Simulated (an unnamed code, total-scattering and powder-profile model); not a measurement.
## A powder scan of Be2BiSb2

Simulated profile: kinematic lines, pseudo-Voigt shape with a Gaussian part from the instrument and a Lorentzian part 0.9λ/(D cos θ) + 4ε tan θ from the sample; no absorption or asymmetry.

Set-up: X-rays of λ = 0.3542 Å; 2° to 20° in steps of 0.005°; instrument width H² = U tan²θ + V tan θ + W with U = 0.00122, V = -0.000177, W = 0.000213 deg²; strongest peak 100000 counts, Poisson noise, background 2 % of it at low angle. The phase is pure Be2BiSb2. The structure is made up (other elements in a known structure type) and was relaxed with DFT (PBE) in that symmetry; it need not be stable. Peaks picked from the smoothed scan:

```
2θ (°)  height  FWHM (°)
 4.067     9.6     0.017
 4.774     4.6     0.016
 6.109    88.0     0.016
 7.341    15.3     0.016
 7.478   100.0     0.016
 8.643    40.1     0.016
 9.556     5.7     0.016
 9.879     1.9     0.017
11.062    12.2     0.017
11.439    64.2     0.016
12.234    16.1     0.019
12.899     2.5     0.017
13.682    23.9     0.024
14.055    12.3     0.016
14.283     4.7     0.017
14.355    16.2     0.016
14.989     9.7     0.016
16.320     1.9     0.017
16.523     3.5     0.017
16.779    19.3     0.016
17.331     8.8     0.020
17.441     5.2     0.016
17.814     1.0     0.016
18.390    12.9     0.018
18.495     4.9     0.017
18.675     4.8     0.016
18.849     1.0     0.016
18.903    12.4     0.018
19.401     6.6     0.017
19.831     1.3     0.017
```

Picked widths are read at half the prominence, so those of peaks with close neighbours or at the end of the range are artefacts.

Q: What cell do the peaks give, and how far can it be trusted?

On tetragonal axes (1/d² = (h² + k²)/a² + l²/c²) the peaks free of neighbours at other d are 4.067° = 002, 4.774° = 101, 6.109° = 110, 7.341° = 112, 7.478° = 103, 8.643° = 200, 9.556° = 202, 11.062° = 105, 11.439° = 213, 12.899° = 222, 14.055° = 215, 14.283° = 312, 14.355° = 303, 14.989° = 206, 16.523° = 305, 16.779° = 323, 17.441° = 118, 18.495° = 208. Least squares on the picked positions gives a = 4.7003 Å, c = 9.9818 Å, r.m.s. 0.0001° in 2θ. The other picked peaks are weak, overlap or lie at the end of the range, and are left out of the fit.

The simulation used a = 4.7004 Å, c = 9.9817 Å in I4/mmm, with an ideal sample; 38 lines above 0.2 % of the strongest lie in the range and 30 maxima were picked. The fitted edges miss the true ones by up to 0.0001 Å.

All indices obey h+k+l=2n, so the lattice is body-centred (I). The space group sets no further condition on zones or rows. Absences alone leave I4, I-4, I4/m, I422, I4mm, I-4m2, I-42m and I4/mmm; intensities must choose among them.

Measured cost: 86 s on 4 threads of Arm Neoverse N1, shared host (unnamed code, cell relaxation, PBE, Be2BiSb2, 5 atoms, k-mesh 9×9×9, cutoff 420 eV).

[Logs are printed without paths, hosts, clocks, repeated set-up lines and the standing remarks that a program may print on its own settings, such as how far it seeks lower states.]

[A formula made up here can match a known compound.]
